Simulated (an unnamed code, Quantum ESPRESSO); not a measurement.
**Quantum ESPRESSO and the unnamed code on the carriers of GeF2 (invented, CdI2 type)**

Wanted: the same band-edge quantities of GeF2 (invented, CdI2 type) from two programs at one cell.

Method: DFT LDA, scalar-relativistic, plane waves, PseudoDojo norm-conserving pseudopotentials, in Quantum ESPRESSO 7.5 and the unnamed code.

## (1) The starting structure

Symmetry: P-3m1, No. 164, trigonal system. Conventional cell: a = 3.348 Å, b = 3.348 Å, c = 4.192 Å, α = 90.00°, β = 90.00°, γ = 120.00°. Nearest to Ge lie 6 F at 2.21 Å. Nearest to F lie 3 Ge at 2.21 Å. Farther neighbours and most contacts between anions are not listed.

## (2) Ground state, Quantum ESPRESSO

The self-consistent density of the unstrained cell, on which its band runs build.

The input, scf.in:

```
 &control
    calculation='scf',
    prefix='x',
    outdir='./tmp',
    pseudo_dir='./pseudo',
    tprnfor=.true.,
    tstress=.true.,
 /
 &system
    ibrav=0,
    nat=3,
    ntyp=2,
    ecutwfc=84.0,
    occupations='fixed',
    nbnd=16,
 /
 &electrons
    conv_thr=1.0d-12,
    mixing_beta=0.7,
    electron_maxstep=100,
 /
ATOMIC_SPECIES
 Ge     72.6300  Ge.upf
 F      18.9984  F.upf
CELL_PARAMETERS angstrom
     3.348002413    0.000000000    0.000000000
    -1.674001206    2.899455141    0.000000000
     0.000000000    0.000000000    4.191786983
ATOMIC_POSITIONS crystal
 Ge     0.000000000   0.000000000   0.000000000
 F      0.333333333   0.666666667   0.254123995
 F      0.666666667   0.333333333   0.745876005
K_POINTS automatic
 9 9 6 0 0 0
```

On the command line:

```console
$ OMP_NUM_THREADS=1 mpirun -n 4 pw.x -nk 4 -in scf.in > scf.out
```

Log:

```text
Program PWSCF v.7.5

     This program is part of the open-source Quantum ESPRESSO suite
     for quantum simulation of materials; please cite
         "P. Giannozzi et al., J. Phys.:Condens. Matter 21 395502 (2009);
         "P. Giannozzi et al., J. Phys.:Condens. Matter 29 465901 (2017);
         "P. Giannozzi et al., J. Chem. Phys. 152 154105 (2020);
     in publications or presentations arising from this work. More details at

     Message from routine setup:
     using ibrav=0 with symmetry is DISCOURAGED, use correct ibrav instead

     G-vector sticks info
     --------------------
     sticks:   dense  smooth     PW     G-vecs:    dense   smooth      PW
     Sum         925     925    271                28595    28595    4543

     Using Slab Decomposition

     bravais-lattice index     =            0
     lattice parameter (alat)  =       6.3268  a.u.
     unit-cell volume          =     274.5984 (a.u.)^3
     number of atoms/cell      =            3
     number of atomic types    =            2
     number of electrons       =        28.00
     number of Kohn-Sham states=           16
     kinetic-energy cutoff     =      84.0000  Ry
     charge density cutoff     =     336.0000  Ry
     scf convergence threshold =      1.0E-12
     mixing beta               =       0.7000
     number of iterations used =            8  plain     mixing
     Exchange-correlation= SLA  PW   NOGX NOGC
                           (   1   4   0   0   0   0   0)

     celldm(1)=   6.326808  celldm(2)=   0.000000  celldm(3)=   0.000000
     celldm(4)=   0.000000  celldm(5)=   0.000000  celldm(6)=   0.000000

     crystal axes: (cart. coord. in units of alat)
               a(1) = (   1.000000   0.000000   0.000000 )
               a(2) = (  -0.500000   0.866025   0.000000 )
               a(3) = (   0.000000   0.000000   1.252026 )

     reciprocal axes: (cart. coord. in units 2 pi/alat)
               b(1) = (  1.000000  0.577350 -0.000000 )
               b(2) = (  0.000000  1.154701  0.000000 )
               b(3) = (  0.000000 -0.000000  0.798705 )

     PseudoPot. # 1 for Ge read from file:
     ./pseudo/Ge.upf
     Pseudo is Norm-conserving + core correction, Zval = 14.0
     Using radial grid of 1524 points,  6 beta functions with:
                l(1) =   0
                l(2) =   0
                l(3) =   1
                l(4) =   1
                l(5) =   2
                l(6) =   2

     PseudoPot. # 2 for F  read from file:
     ./pseudo/F.upf
     Pseudo is Norm-conserving + core correction, Zval =  7.0
     Using radial grid of  824 points,  5 beta functions with:
                l(1) =   0
                l(2) =   0
                l(3) =   1
                l(4) =   1
                l(5) =   2

     atomic species   valence    mass     pseudopotential
     Ge               14.00    72.63000     Ge( 1.00)
     F                 7.00    18.99840     F ( 1.00)

     12 Sym. Ops., with inversion, found

   Cartesian axes

     site n.     atom                  positions (alat units)
         1        Ge     tau(   1) = (   0.0000000   0.0000000   0.0000000  )
         2        F      tau(   2) = (  -0.0000000   0.5773503   0.3181699  )
         3        F      tau(   3) = (   0.5000000   0.2886751   0.9338564  )

     number of k points=    62
                       cart. coord. in units 2pi/alat
        k(    1) = (   0.0000000   0.0000000   0.0000000), wk =   0.0041152
        k(    2) = (   0.0000000   0.0000000   0.1331175), wk =   0.0082305
        k(    3) = (   0.0000000   0.0000000   0.2662351), wk =   0.0082305
        k(    4) = (   0.0000000   0.0000000  -0.3993526), wk =   0.0041152
        k(    5) = (   0.0000000   0.1283001   0.0000000), wk =   0.0246914
        k(    6) = (   0.0000000   0.1283001   0.1331175), wk =   0.0246914
        k(    7) = (   0.0000000   0.1283001   0.2662351), wk =   0.0246914
        k(    8) = (   0.0000000   0.1283001  -0.3993526), wk =   0.0246914
        k(    9) = (   0.0000000   0.2566001   0.0000000), wk =   0.0246914
        k(   10) = (   0.0000000   0.2566001   0.1331175), wk =   0.0246914
        k(   11) = (   0.0000000   0.2566001   0.2662351), wk =   0.0246914
        k(   12) = (   0.0000000   0.2566001  -0.3993526), wk =   0.0246914
        k(   13) = (   0.0000000   0.3849002   0.0000000), wk =   0.0246914
        k(   14) = (   0.0000000   0.3849002   0.1331175), wk =   0.0246914
        k(   15) = (   0.0000000   0.3849002   0.2662351), wk =   0.0246914
        k(   16) = (   0.0000000   0.3849002  -0.3993526), wk =   0.0246914
[...]
k(   55) = (   0.0000000   0.5132002  -0.1331175), wk =   0.0246914
        k(   56) = (   0.0000000   0.5132002  -0.2662351), wk =   0.0246914
        k(   57) = (  -0.1111111   0.3207501  -0.1331175), wk =   0.0493827
        k(   58) = (  -0.1111111   0.3207501  -0.2662351), wk =   0.0493827
        k(   59) = (  -0.1111111   0.4490502  -0.1331175), wk =   0.0493827
        k(   60) = (  -0.1111111   0.4490502  -0.2662351), wk =   0.0493827
        k(   61) = (  -0.2222222   0.5132002  -0.1331175), wk =   0.0493827
        k(   62) = (  -0.2222222   0.5132002  -0.2662351), wk =   0.0493827

     Dense  grid:    28595 G-vectors     FFT dimensions: (  40,  40,  48)

     Initial potential from superposition of free atoms

     starting charge      27.9993, renormalised to      28.0000
     Starting wfcs are   17 randomized atomic wfcs

     per-process dynamical memory:    35.1 Mb

     Self-consistent Calculation

     iteration #  1     ecut=    84.00 Ry     beta= 0.70
     Davidson diagonalization with overlap
     ethr =  1.00E-02,  avg # of iterations =  2.0

     total energy              =    -276.63943001 Ry
     estimated scf accuracy    <       0.36050179 Ry

     iteration #  2     ecut=    84.00 Ry     beta= 0.70
     Davidson diagonalization with overlap
     ethr =  1.29E-03,  avg # of iterations =  3.0

     total energy              =    -276.72466185 Ry
     estimated scf accuracy    <       0.52000848 Ry

     iteration #  3     ecut=    84.00 Ry     beta= 0.70
     Davidson diagonalization with overlap
     ethr =  1.29E-03,  avg # of iterations =  2.0

     total energy              =    -276.82630058 Ry
     estimated scf accuracy    <       0.00141738 Ry

     iteration #  4     ecut=    84.00 Ry     beta= 0.70
     Davidson diagonalization with overlap
     ethr =  5.06E-06,  avg # of iterations =  4.3

     total energy              =    -276.82692960 Ry
     estimated scf accuracy    <       0.00080885 Ry

     iteration #  5     ecut=    84.00 Ry     beta= 0.70
[...]
estimated scf accuracy    <          1.7E-09 Ry

     iteration # 11     ecut=    84.00 Ry     beta= 0.70
     Davidson diagonalization with overlap
     ethr =  5.99E-12,  avg # of iterations =  2.1

     total energy              =    -276.82694285 Ry
     estimated scf accuracy    <          1.1E-10 Ry

     iteration # 12     ecut=    84.00 Ry     beta= 0.70
     Davidson diagonalization with overlap
     ethr =  3.89E-13,  avg # of iterations =  2.0

     total energy              =    -276.82694285 Ry
     estimated scf accuracy    <          7.6E-12 Ry

     iteration # 13     ecut=    84.00 Ry     beta= 0.70
     Davidson diagonalization with overlap
     ethr =  1.00E-13,  avg # of iterations =  1.6

     End of self-consistent calculation

          k = 0.0000 0.0000 0.0000 (  3557 PWs)   bands (ev):

   -18.1997 -18.1442 -18.1442 -18.1356 -18.1356 -17.1263 -16.2568  -1.6839
     1.5141   1.5141   1.7345   1.7345   2.7324   2.9236   9.0269  12.6406

          k = 0.0000 0.0000 0.1331 (  3569 PWs)   bands (ev):

   -18.1989 -18.1442 -18.1442 -18.1357 -18.1357 -17.0781 -16.3102  -1.6708
     1.5263   1.5263   1.7322   1.7322   2.1659   3.5802   8.7128  12.6173

          k = 0.0000 0.0000 0.2662 (  3563 PWs)   bands (ev):

   -18.1974 -18.1442 -18.1442 -18.1359 -18.1359 -16.9528 -16.4458  -1.6417
     1.5529   1.5529   1.7073   1.7255   1.7255   4.2698   8.0852  12.5718

          k = 0.0000 0.0000-0.3994 (  3552 PWs)   bands (ev):

   -18.1966 -18.1442 -18.1442 -18.1359 -18.1359 -16.8525 -16.5513  -1.6256
     1.5385   1.5678   1.5678   1.7205   1.7205   4.5958   7.7478  12.5496

          k = 0.0000 0.1283 0.0000 (  3570 PWs)   bands (ev):

   -18.1942 -18.1702 -18.1415 -18.1374 -18.1347 -17.0828 -16.2254  -1.7305
     1.0543   1.2857   1.5362   1.8766   2.6845   3.5800   9.3453  11.9674

          k = 0.0000 0.1283 0.1331 (  3571 PWs)   bands (ev):

   -18.1941 -18.1711 -18.1416 -18.1375 -18.1347 -17.0338 -16.2770  -1.7476
     1.1722   1.3734   1.4563   1.7879   2.4317   3.8955   9.0238  12.0033

          k = 0.0000 0.1283 0.2662 (  3573 PWs)   bands (ev):

   -18.1930 -18.1729 -18.1417 -18.1376 -18.1348 -16.9120 -16.4050  -1.7589
     1.2660   1.3836   1.4858   1.6888   2.1279   4.4004   8.3978  12.0889

          k = 0.0000 0.1283-0.3994 (  3568 PWs)   bands (ev):

   -18.1919 -18.1739 -18.1418 -18.1377 -18.1349 -16.8212 -16.4994  -1.7530
     1.0879   1.4454   1.6426   1.7435   1.9175   4.6668   8.0656  12.1510

          k = 0.0000 0.2566 0.0000 (  3566 PWs)   bands (ev):

[...]
k = 0.0000 0.2566 0.1331 (  3567 PWs)   bands (ev):

[...]
k = 0.0000 0.2566 0.2662 (  3565 PWs)   bands (ev):

[...]
k = 0.0000 0.2566-0.3994 (  3554 PWs)   bands (ev):

[...]
k = 0.0000 0.3849 0.0000 (  3562 PWs)   bands (ev):

[...]
k = 0.0000 0.3849 0.1331 (  3578 PWs)   bands (ev):

[...]
k = 0.0000 0.3849 0.2662 (  3578 PWs)   bands (ev):

[...]
k = 0.0000 0.3849-0.3994 (  3572 PWs)   bands (ev):

[...]
k = 0.0000 0.5132 0.0000 (  3576 PWs)   bands (ev):

[...]
k = 0.0000 0.5132 0.1331 (  3573 PWs)   bands (ev):

[...]
k = 0.0000 0.5132 0.2662 (  3570 PWs)   bands (ev):

[...]
k = 0.0000 0.5132-0.3994 (  3578 PWs)   bands (ev):

[...]
k = 0.1111 0.1925 0.0000 (  3551 PWs)   bands (ev):

[...]
k = 0.1111 0.1925-0.3994 (  3548 PWs)   bands (ev):

[...]
k = 0.1111 0.3208-0.3994 (  3566 PWs)   bands (ev):

[...]
k = 0.1111 0.4491-0.3994 (  3574 PWs)   bands (ev):

[...]
k = 0.1111 0.5774-0.3994 (  3574 PWs)   bands (ev):

[...]
k = 0.2222 0.3849 0.1331 (  3567 PWs)   bands (ev):

[...]
k = 0.2222 0.3849 0.2662 (  3571 PWs)   bands (ev):

[...]
k = 0.2222 0.3849-0.3994 (  3564 PWs)   bands (ev):

[...]
k = 0.2222 0.5132 0.0000 (  3572 PWs)   bands (ev):

[...]
k = 0.2222 0.5132 0.1331 (  3572 PWs)   bands (ev):

[...]
k = 0.2222 0.5132 0.2662 (  3560 PWs)   bands (ev):

[...]
k = 0.2222 0.5132-0.3994 (  3566 PWs)   bands (ev):

[...]
k = 0.3333 0.5774 0.0000 (  3537 PWs)   bands (ev):

[...]
k = 0.3333 0.5774 0.1331 (  3570 PWs)   bands (ev):

[...]
k = 0.3333 0.5774 0.2662 (  3579 PWs)   bands (ev):

[...]
k = 0.3333 0.5774-0.3994 (  3546 PWs)   bands (ev):

[...]
k = 0.0000 0.1283-0.1331 (  3571 PWs)   bands (ev):

[...]
k = 0.0000 0.1283-0.2662 (  3573 PWs)   bands (ev):

[...]
k = 0.0000 0.2566-0.1331 (  3567 PWs)   bands (ev):

[...]
k = 0.0000 0.2566-0.2662 (  3565 PWs)   bands (ev):

[...]
k = 0.0000 0.3849-0.1331 (  3578 PWs)   bands (ev):

[...]
k = 0.0000 0.3849-0.2662 (  3578 PWs)   bands (ev):

[...]
k = 0.0000 0.5132-0.1331 (  3573 PWs)   bands (ev):

[...]
k = 0.0000 0.5132-0.2662 (  3570 PWs)   bands (ev):

[...]
k =-0.1111 0.3208-0.1331 (  3570 PWs)   bands (ev):

[...]
k =-0.1111 0.3208-0.2662 (  3574 PWs)   bands (ev):

[...]
k =-0.1111 0.4491-0.1331 (  3573 PWs)   bands (ev):

   -18.3357 -18.1659 -18.1515 -18.1379 -18.1161 -16.6527 -16.1269  -2.3794
    -0.1652   0.5669   1.3230   1.8338   2.2995   5.5608   9.6138  11.4260

          k =-0.1111 0.4491-0.2662 (  3574 PWs)   bands (ev):

   -18.3411 -18.1658 -18.1514 -18.1376 -18.1158 -16.5946 -16.1731  -2.3364
    -0.4433   0.5945   1.4018   1.8469   2.3756   5.5105   9.5196  11.1763

          k =-0.2222 0.5132-0.1331 (  3572 PWs)   bands (ev):

   -18.3207 -18.2133 -18.1493 -18.1369 -18.1241 -16.4801 -16.1861  -2.5020
    -0.0471   0.3278   1.2155   1.7331   2.1530   5.7085  10.2832  11.5186

          k =-0.2222 0.5132-0.2662 (  3560 PWs)   bands (ev):

   -18.3246 -18.2136 -18.1485 -18.1367 -18.1238 -16.4454 -16.2078  -2.3628
    -0.3452   0.1240   0.9263   2.0922   2.3990   5.7405  10.2428  11.1367

     highest occupied, lowest unoccupied level (ev):     5.9111    7.7478

!    total energy              =    -276.82694285 Ry
     estimated scf accuracy    <          7.5E-13 Ry

     The total energy is the sum of the following terms:
     one-electron contribution =    -127.75906698 Ry
     hartree contribution      =      82.13858079 Ry
     xc contribution           =     -64.42121751 Ry
     ewald contribution        =    -166.78523914 Ry

     convergence has been achieved in  13 iterations

     Forces acting on atoms (cartesian axes, Ry/au):

     atom    1 type  1   force =     0.00000000    0.00000000    0.00000000
     atom    2 type  2   force =     0.00000000    0.00000000    0.00001515
     atom    3 type  2   force =    -0.00000000   -0.00000000   -0.00001515

     Total force =     0.000021     Total SCF correction =     0.000001

     Computing stress (Cartesian axis) and pressure

          total   stress  (Ry/bohr**3)                   (kbar)     P=       44.88
   0.00044638  -0.00000000   0.00000000           65.66       -0.00        0.00
  -0.00000000   0.00044638   0.00000000           -0.00       65.66        0.00
   0.00000000   0.00000000   0.00002261            0.00        0.00        3.33

     Writing all to output data dir ./tmp/x.save/ :
     XML data file, charge density, pseudopotentials, collected wavefunctions

   JOB DONE.
```

Wall time 18 s (4 MPI ranks of Arm Neoverse V1, shared host); peak memory 0.1 GiB; 72 s of CPU time.

This step gave:

| Item | Value |
| --- | --- |
| free energy | -3766.4224 eV |
| energy per atom | -1255.4741 eV |
| volume per atom | 13.56 Å³ |
| pressure | 4.488 GPa |
| gap on the ground-state mesh | 1.837 eV |

At this level the gap is 1.84 eV on the k-mesh of the self-consistent run, which can miss the band edges.

[end of part 1 of 4]

[Launcher and loader lines and one remark on files are left out of these logs.]

[Logs are printed without paths, hosts, clocks, repeated set-up lines and the standing remarks that a program may print on its own settings, such as how far it seeks lower states.]

[Hosts, paths, dates, database ids (printed as entryN), source tags and the programs' standing remarks are cut or masked in the printed files.]
